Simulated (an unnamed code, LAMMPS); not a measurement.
# An extra electron or hole in a frame of amorphous poly(p-phenylene) (as short chains C38H30) from 300 K (204 atoms), part 2 of 4

Aim: add and remove one electron in a frame of amorphous poly(p-phenylene) (as short chains C38H30) from 300 K (204 atoms), with atoms held and relaxed, and read trapping energy and localisation.

unnamed code; Kohn-Sham DFT, PBE+D4, PAW (set soft_2), plane waves.

The cell: 114 C and 90 H. The network of contacts between molecules at the start is that of the classical potential that made the cell. Sampling is at Γ alone, for a cell whose shortest periodic width is 13 Å.

So far. Step 2 (Single point at the start): The r.m.s. force at the start is 0.92 eV/Å. Step 3 (Relaxation): The relaxation converged after 30 steps, 8.31 eV below its start, with a largest force component of 0.026 eV/Å.

## Step 4: Single point at the relaxed geometry

The electronic structure is read at the final geometry, in a run of its own.

input.yaml reads:

```yaml
crystal:
  lattice:
    - [13.09353, 0.0, 0.0]
    - [0.0, 13.09353, 0.0]
    - [0.0, 0.0, 13.09353]
  atoms:
    - { symbol: C, position: [0.04873, 0.15656, 0.48681] }
    - { symbol: C, position: [0.0776, 0.05054, 0.45426] }
    - { symbol: C, position: [0.09899, 0.97342, 0.52509] }
    - { symbol: C, position: [0.12071, 0.87416, 0.49354] }
    - { symbol: C, position: [0.12331, 0.84827, 0.38966] }
    - { symbol: C, position: [0.10335, 0.92624, 0.31865] }
    [... 192 atom lines left out ...]
    - { symbol: H, position: [0.53073, 0.55172, 0.59474] }
    - { symbol: H, position: [0.64475, 0.85172, 0.66222] }
    - { symbol: H, position: [0.60847, 0.90597, 0.48694] }
    - { symbol: H, position: [0.6706, 0.72127, 0.78453] }
    - { symbol: H, position: [0.55298, 0.65555, 0.79646] }
    - { symbol: H, position: [0.66137, 0.591, 0.74695] }
kpoints:
  mp_grid: { grid: [1, 1, 1] }
hamiltonian:
  xc: pbe
  dispersion: d4
scf:
  occupations: { method: gaussian, width: 0.05 }
output:
  forces: true
  stress: true
  populations: intrinsic
  dos:
    method: { smearing: { sigma: 0.15 } }
    de: 0.1
    projected: { site_lists: { C: [C], H: [H] } }
  eigenvalues: true
  write_density: true
  write_potential: true
  volumetric_format: npy
  elf: true
```

Run with:

```
dft run input.yaml --threads 4 --pin off --max-ram 8192MiB --backend cpu --events-out ev --progress --plain --runs-dir out
```

Numbers of over 12 decimals in the logs are rounded to 6 here.

Output:

```text
[...]
Crystal: 204 atoms, lattice volume = 2244.762 Å³
Basis set: ecut = 420 eV, 43819 PW (Γ), exchange–correlation on 180×180×180 points (8 copies of the dense FFT grid, shifted against one another)
Bands: 477, of which v1, the nominal top of the filled ones, is band 273 counted from 1 (272 counted from 0)
Symmetry: 1 space group operations
[...]
k-points: 1
[...]
SCF iter   1: F=—  HF=-30053.512763 eV  |F-HF|=—  |Δ(HF+E_count)|=         —  Δρ=3.27e-3  dr2=4.06e-1  ethr=1.77e-3  ⟨swp⟩=5.0  Hψ=1951  notcnv=0  defer=173
[...]
SCF iter   9: F=-30053.488387 eV  HF=-30053.488387 eV  |F-HF|=2.75e-8  |Δ(HF+E_count)|=   5.85e-8  Δρ=1.57e-6  dr2=9.86e-8  ethr=1.83e-11  ⟨swp⟩=21.0  Hψ=4609  notcnv=0
SCF 1 converged in 9 iterations: F = -30053.488387 eV  dr2 = 9.86e-8
[...]
WARN: The input density's exchange-correlation potential varies sharply where the density is thin. Do not read a vacuum level from v_tot or v_xc, or from such a field of the output density. On a cell that repeats whose density bears no net charge and no dipole along the vacuum's axis use v_es (v_loc + v_h of the components); [...]
SCF converged after 9 iterations
Free energy (F): -30053.488387 eV
[...]
Internal energy: -30053.488387 eV  (E = F + TS)
E sigma→0 (E₀):  -30053.488387 eV
Fermi energy:    1.671304 eV
[...]
--- Forces (eV/Å), atoms counted from 1 ---
  atom   1  C      0.00200581    -0.01503843    -0.00517913
  atom   2  C      0.00002978     0.00394756     0.00245282
  atom   3  C      0.00322717     0.00095544    -0.00649457
  atom   4  C     -0.00544241    -0.00111881     0.00684486
  atom   5  C      0.00055125     0.00467795    -0.00359026
  atom   6  C      0.00302175     0.00368678     0.00568525
  atom   7  C     -0.00662436    -0.00556551     0.00515958
  atom   8  C      0.00038176    -0.00010117    -0.00099664
  atom   9  C     -0.00347866    -0.00260711     0.00074606
  atom  10  C      0.00247959    -0.00032085    -0.00338457
  atom  11  C     -0.00273290     0.00477847     0.00526696
  atom  12  C     -0.00111448    -0.00324818    -0.00037481
  atom  13  C      0.00198539    -0.00410036     0.00007221
  atom  14  C      0.00208642    -0.00128880     0.00330046
[...]
atom 203  H      0.00697017    -0.00182305    -0.00294520
  atom 204  H     -0.00437562     0.00598219     0.00762975
  max |Σ_I F_I| component: 1.01e-4 eV/Å
--- Stress (GPa, compression-positive) ---
       -0.174462       0.008777       0.005542
        0.008777      -0.183774      -0.065501
        0.005543      -0.065502      -0.174974
  P = ⅓ Tr σ = -0.1777 GPa (-1.777 kbar)
--- Band table (eV) ---
[...]
--- intrinsic populations: 204 sites ---
  site symbol       q [e]
     0      C      4.5102
     1      C      3.9693
     2      C      4.1810
[...]
203      H      0.8164
  spilling = 0.000000 (of n_electrons = 546.000000)
```

Wall time 36 s (4 threads of Intel Xeon Platinum 8375C at 2.90GHz (Ice Lake), shared host); peak memory 3 GiB; 2.2 min of CPU time.

The program notes that the exchange-correlation potential is rough where the density is thin.

Read from the output:

- free energy: -30053.4884 eV
- free energy per atom: -147.3210 eV/atom
- SCF cycles: 9
- pressure: -0.1777 GPa
- r.m.s. force component: 0.00348 eV/Å
- longest force: 0.03015 eV/Å
- Fermi energy: 1.671 eV
- gap (highest filled to lowest empty level): 2.374 eV

Intrinsic-atomic-orbital charges by element and coordination:

```
element  coordination  atoms  mean charge (e)  spread   least    most
      C           all    114           -0.139   0.122  -0.531  0.0307
      C             3    108           -0.118   0.085  -0.196  0.0307
      C             4      6           -0.522  0.0081  -0.531  -0.510
      H           all     90            0.176  0.0065   0.161   0.194
```

States in the cell by windows of 1 eV, zero at the Fermi level; the larger projections on atomic orbitals stand beside the total:

```
from (eV)  to (eV)  total   C p   H s   C s
      -14      -13   11.2   4.2   1.3   5.6
      -13      -12   11.1   4.9   1.4   4.7
      -12      -11   29.8  16.2   3.7   9.4
      -11      -10   36.2  20.3   5.3  10.0
      -10       -9   15.4  11.2   3.0   0.9
       -9       -8   21.5  16.0   2.9   2.2
       -8       -7   48.3  34.6   8.9   4.1
       -7       -6   77.0  57.0  16.1   2.7
       -6       -5   53.7  44.5   8.1   0.6
       -5       -4   60.3  48.9  10.7   0.4
       -4       -3   19.8  17.4   2.2   0.1
       -3       -2   45.8  45.2   0.4   0.1
       -2       -1   12.7  12.4   0.2   0.0
       -1        0    0.0   0.0   0.0   0.0
        0        1    0.2   0.2   0.0   0.0
        1        2   14.7  13.8   0.2   0.1
        2        3   42.7  37.9   1.3   0.5
        3        4   26.1  12.8   5.2   1.8
        4        5   30.0   7.0   8.2   2.9
```

Between -19 and -14 eV lie 103 more states.

The levels nearest the highest filled one (over half full), pooled over k-points and spins:

```
level less the highest filled one (eV)  occupation
                                -0.622           2
                                -0.452           2
                                -0.427           2
                                -0.251           2
                                -0.083           2
                                     0           2
                                  2.37           0
                                  2.53           0
                                  2.57           0
                                  2.86           0
                                  2.93           0
                                  3.06           0
```

ELF in the bc plane at fractional x = 0.198, with atoms of C and H within 0.2 Å of it. It is the smooth field of the valence electrons, not physical close to the nuclei.

Ten even steps from '0' (0.0) to '9' (1.0), each cell a mean:
```
76345665200599830000069996576148657723
87666654200134200011038994388469427855
45555421000000001465201466564125656422
02332100001454324666521367762125776410
00110000015888668735865773377468327884
40000000002677427856853785586258669999
20000024310136666422565642257675226987
00000289985125776201377620059996100110
10000289998446566433566520037763000000
21000047886434456655554310001112210012
32100001234421012333210000000156643333
33200000013320000000000000000035555544
12210001100000000000012233320002465321
01210000000036640002344444554223564200
11210000000499993003565322466554555310
32200046510389983014775100377642245433
21000499964564564246556423567641013443
00000399964884597578558747832786201210
02441035653664475366457526866999400000
35664102688620148862015776423565100001
76457546644653465664103775100110003445
87569548856875786588620221015762014656
54236546523665664478620000059996003676
62014786200588841023104752148886102688
```
Columns run along b (13.1 Å), rows up along c (13.1 Å). Atoms in or near the plane, at fractional coordinates: C at (0.73, 0.26), C at (0.63, 0.22), C at (0.35, 0.28), C at (0.26, 0.23), C at (0.96, 0.97), C at (0.86, 0.91), C at (0.86, 0.80), C at (0.77, 0.75), C at (0.67, 0.80), C at (0.68, 0.91), C at (0.77, 0.96), C at (0.39, 0.75), H at (0.36, 0.36), H at (0.19, 0.28) and more.

Valence density in the bc plane at fractional x = 0.198, with atoms of C and H within 0.2 Å of it. It is the smooth field of the valence electrons, not physical close to the nuclei.

Ten even steps from '0' (0.0 e/Å³) to '9' (1.9 e/Å³), each cell a mean:
```
73222221000011000000002654469997445899
54321110000000000000002589998779988765
11110000000000000000000149962124896211
00000000000000001233211149952124895200
00000000000023345678754579985558998420
00000000000025899766898765578997556730
00000000000014896312467421125863111110
00000000121113673100133200013631000000
00000001553223442111111100001110000000
00000000222111111110000000000000000000
00000000000000000000000000000000000000
00000000000000000000000000000000111000
00000000000000000000000000000000111000
00000000000000000000000000000001110000
00000000000013310000111000122211110000
00000000000137720001222100135421000000
00000014422368852113554212378520000000
00000015888898887656678877999841000000
00000002589743357764336998755542000000
01221001388410136731002453110100000000
24665333688532246631000111000000000011
66679977666766665542100000000100000235
53225774211356421111000000002641001367
51012442000134210000000000015962101489
```
Columns run along b (13.1 Å), rows up along c (13.1 Å). Atoms in or near the plane, at fractional coordinates: C at (0.73, 0.26), C at (0.63, 0.22), C at (0.35, 0.28), C at (0.26, 0.23), C at (0.96, 0.97), C at (0.86, 0.91), C at (0.86, 0.80), C at (0.77, 0.75), C at (0.67, 0.80), C at (0.68, 0.91), C at (0.77, 0.96), C at (0.39, 0.75), H at (0.36, 0.36), H at (0.19, 0.28) and more.

Between filled and empty levels lie 2.37 eV (at Γ alone); a semilocal functional tends to put such gaps too low. It is the spacing of short capped chains, not of the long polymer. In a disordered cell it changes from sample to sample, and tail or defect levels can set it. Mean intrinsic-atomic-orbital charges: C -0.14, H +0.18 e. The largest share in the top eV of filled states is C p (98 % of the projected weight), and in the lowest eV of empty states C p (98 % of the projected weight).

## Step 5: An extra electron, atoms held

The electron count changes by one with the atoms held: a vertical process, on a uniform background, with spin and a narrow Fermi–Dirac smearing. Its energy against the neutral cell hangs on the program's zero of potential.

input.yaml reads:

```yaml
crystal:
  lattice:
    - [13.09353, 0.0, 0.0]
    - [0.0, 13.09353, 0.0]
    - [0.0, 0.0, 13.09353]
  atoms:
    [... the 204 atom lines of step 4 ...]
total_charge: -1
kpoints:
  mp_grid: { grid: [1, 1, 1] }
hamiltonian:
  xc: pbe
  dispersion: d4
scf:
  occupations: { method: fermi_dirac, width: 0.01 }
  lower_state_search: "off"
output:
  forces: true
  stress: true
  populations: true
  dos:
    method: { smearing: { sigma: 0.15 } }
    de: 0.1
    projected: { site_lists: { C: [C], H: [H] } }
  eigenvalues: true
  write_density: true
  write_potential: true
  volumetric_format: npy
magnetization:
  spin_polarized: true
  initial_magnetization: 1
```

Output:

```text
[...]
Crystal: 204 atoms, lattice volume = 2244.762 Å³
Basis set: ecut = 420 eV, 43819 PW (Γ), exchange–correlation on 180×180×180 points (8 copies of the dense FFT grid, shifted against one another)
Bands: 478, of which v1, the nominal top of the filled ones, is band 274 counted from 1 (273 counted from 0)
Symmetry: 1 space group operations
[...]
k-points: 1
[...]
Starting moments: Σ|m| = 1 μB on 204 of 204 sites
[...]
SCF iter   1: F=—  HF=-30161.919685 eV  |F-HF|=—  |Δ(HF+E_count)|=         —  Δρ=5.60e-2 (↑5.58e-2 ↓5.60e-2)  dr2=3.04e2  dr2_m=2.25e-2  M=1.000 μB ∫|m|=1.016 μB  β_m=1.00  ethr=3.10e-3  ⟨swp⟩=5.0  Hψ=3866  notcnv=0  defer=316
[...]
spin=Collinear: Resta preconditioning applied to the charge; magnetization (m = ρ↑ − ρ↓) channel mixes plain (no charge-response kernel on spin).
SCF iter   2: F=—  HF=-30094.360424 eV  |F-HF|=—  |Δ(HF+E_count)|=         —  Δρ=3.64e-2 (↑3.64e-2 ↓3.64e-2)  dr2=1.21e2  dr2_m=2.39e-2  M=0.673 μB ∫|m|=0.834 μB  β_m=0.30  ethr=3.10e-3  ⟨swp⟩=2.0  Hψ=1659  notcnv=0  defer=394
[...]
SCF iter  10: F=—  HF=-30050.652765 eV  |F-HF|=—  |Δ(HF+E_count)|=   2.54e-2  Δρ=1.35e-3 (↑1.35e-3 ↓7.02e-4)  dr2=4.58e-1  dr2_m=4.35e-3  M=0.346 μB ∫|m|=0.490 μB  β_m=0.30  ethr=7.66e-6  ⟨swp⟩=8.0  Hψ=900  notcnv=0  defer=391
[...]
spin-set hold released at iteration 10 (site moments contracting): the magnetisation degrees of freedom join the quasi-Newton model from the next iteration; the mixer history was flushed
SCF iter  11: F=—  HF=-30050.682576 eV  |F-HF|=—  |Δ(HF+E_count)|=   2.98e-2  Δρ=1.45e-3 (↑1.45e-3 ↓4.88e-4)  dr2=3.43e-1  dr2_m=8.26e-3  M=0.910 μB ∫|m|=1.007 μB  β_m=0.24  ethr=7.66e-6  ⟨swp⟩=10.0  Hψ=1370  notcnv=0  defer=390
SCF iter  12: F=—  HF=-30050.655044 eV  |F-HF|=—  |Δ(HF+E_count)|=   2.75e-2  Δρ=1.09e-3 (↑1.09e-3 ↓3.55e-4)  dr2=2.22e-1  dr2_m=4.20e-3  M=0.913 μB ∫|m|=1.002 μB  β_m=0.15  ethr=7.66e-6  ⟨swp⟩=7.5  Hψ=1140  notcnv=0  defer=390
[...]
SCF iter  27: F=-30050.637494 eV  HF=-30050.637494 eV  |F-HF|=1.76e-9  |Δ(HF+E_count)|=   1.20e-9  Δρ=2.30e-7 (↑2.30e-7 ↓1.66e-7)  dr2=2.77e-9  dr2_m=6.75e-10  M=0.975 μB ∫|m|=1.121 μB  β_m=0.51  ethr=9.72e-12  ⟨swp⟩=5.0  Hψ=3615  notcnv=0
SCF iter  28: F=-30050.637494 eV  HF=-30050.637494 eV  |F-HF|=1.44e-9  |Δ(HF+E_count)|=  7.17e-10  Δρ=1.60e-7 (↑1.60e-7 ↓8.38e-8)  dr2=1.88e-9  dr2_m=2.56e-10  M=0.975 μB ∫|m|=1.121 μB  ethr=1.00e-12  ⟨swp⟩=5.0  Hψ=3610  notcnv=0
SCF 1 converged in 28 iterations: F = -30050.637494 eV  dr2 = 1.88e-9
[...]
SCF converged after 28 iterations
Magnetization: 0.9755 μB (273.9877 up, 273.0123 down)
Absolute magnetization: 1.1208 μB (∫|ρ↑−ρ↓|, with the PAW one-centre terms)
[...]
Per-site moments (μB) at R_I (Å): [(-4.84758957997354e-5, 0.452246), (0.00359688, 0.577232), (-0.000486926, 0.450281), (0.00142253, 0.449349), (0.000278677, 0.578398), [...]
Free energy (F): -30050.637494 eV
[...]
Internal energy: -30050.624683 eV  (E = F + TS)
E sigma→0 (E₀):  -30050.631088 eV
Entropy (-TS):   -0.012811 eV (-0.063 meV/atom)
Fermi energy:    3.013889 eV
[...]
Σ components = -30050.637494   (vs F -30050.637494, Δ=0.00e0)
--- Forces (eV/Å), atoms counted from 1 ---
  atom   1  C      0.01235462    -0.00134726    -0.00801427
  atom   2  C      0.00423994     0.00461793     0.02087609
  atom   3  C     -0.00995642     0.00963674    -0.01049957
  atom   4  C     -0.01725662     0.01493333     0.04565068
[...]
atom 204  H     -0.00385699     0.00105779     0.00740737
  max |Σ_I F_I| component: 9.38e-6 eV/Å
--- Stress (GPa, compression-positive) ---
       -0.225143      -0.013818      -0.003499
       -0.013818      -0.213497      -0.099966
       -0.003499      -0.099968      -0.187675
  P = ⅓ Tr σ = -0.2088 GPa (-2.088 kbar)
--- Band table (eV) ---
[...]
--- Löwdin populations: 204 sites ---
  site symbol       q [e]    m [muB]
     0      C      4.4510    -0.0003
     1      C      3.9375     0.0096
     2      C      4.1359    -0.0023
[...]
203      H      0.8039     0.0006
  spilling = 0.011719 (of n_electrons = 547.000000)
```

The job ended after 1.8 min (4 threads; peak memory 5.4 GiB; 7.1 min of CPU time).

An extra electron, atoms held: the energy stands 2.85 eV above that of the reference, with a moment of 0.98 μB.

The levels nearest the highest filled one (over half full), pooled over k-points and spins:

```
level less the highest filled one (eV)  occupation
                                 -2.55           1
                                 -2.51           1
                                 -2.48           1
                                     0       0.764
                                0.0275       0.172
                                0.0408       0.052
                                0.0579        0.01
                                 0.072       0.002
```

Spin density in the bc plane at fractional x = 0.198, with atoms of C and H within 0.2 Å of it.

Values in units of 1e-2 e/Å³, 13 rows by 16 columns, each cell a mean:
```
 0.2  0.1  0.2  0.0  0.0  0.0  0.0  0.0  0.0  0.0  0.1  0.1  0.3  0.3  0.5  1.4
 0.0  0.1  0.2  0.0  0.0  0.0  0.1  0.2  0.1  0.0  0.0  0.0  0.0  0.2  0.3  0.1
 0.0  0.0  0.0  0.0  0.0  0.0  0.0  0.5  0.1  0.1  1.1  0.6  0.0  0.3  0.1  0.0
 0.0  0.0  0.0  0.0  0.0  0.0 -0.1  0.0  0.0  0.3  0.1  0.0  0.1  0.1  0.0  0.0
 0.0  0.0  0.0  0.0  0.0  0.4  0.9  0.0  0.1  0.1  0.0  0.0  0.0  0.0  0.0  0.0
 0.0  0.0  0.0  0.0  0.0  0.1  0.2  0.0  0.0  0.1  0.0  0.0  0.0  0.0  0.0  0.0
 0.0  0.0  0.0  0.0  0.0  0.0  0.0  0.0  0.0  0.0  0.0  0.0  0.0  0.0  0.1  0.0
 0.0  0.0  0.0  0.0  0.0  0.0  0.0  0.0  0.0  0.1  0.0  0.2  0.4  0.1  0.0  0.0
 0.0  0.0  0.0  0.0  0.0  0.0  0.0  0.0  0.2  0.0  0.0  0.1  0.3  0.1  0.0  0.0
 0.0  0.0  0.0  0.0  0.4  0.2  0.1  1.1  0.5  0.1  0.2  0.0  0.0  0.0  0.0  0.0
 0.2  0.0  0.0  0.1  0.2  0.0  0.1  0.8  0.1  0.0  0.4  0.1  0.0  0.0  0.0  0.1
 0.5  0.0  0.8  0.9  0.7  0.4  0.2  0.0  0.0  0.0  0.0  0.0  0.0  0.0  0.1  0.7
 0.0  0.0  0.9  0.5  0.0  0.3  0.2  0.1  0.0  0.0  0.0  0.0  0.0  0.0  0.0  0.2
```
Columns run along b (13.1 Å), rows up along c (13.1 Å). Atoms in or near the plane, at fractional coordinates: C at (0.73, 0.26), C at (0.63, 0.22), C at (0.35, 0.28), C at (0.26, 0.23), C at (0.96, 0.97), C at (0.86, 0.91), C at (0.86, 0.80), C at (0.77, 0.75), C at (0.67, 0.80), C at (0.68, 0.91), C at (0.77, 0.96), C at (0.39, 0.75), H at (0.36, 0.36), H at (0.19, 0.28) and more.

(Part 2 of 4 ends here.)

[Logs are printed without paths, hosts, clocks, repeated set-up lines and the standing remarks that a program may print on its own settings, such as how far it seeks lower states.]

[Hosts, paths, dates, database ids (printed as entryN), source tags and the programs' standing remarks are cut or masked in the printed files.]
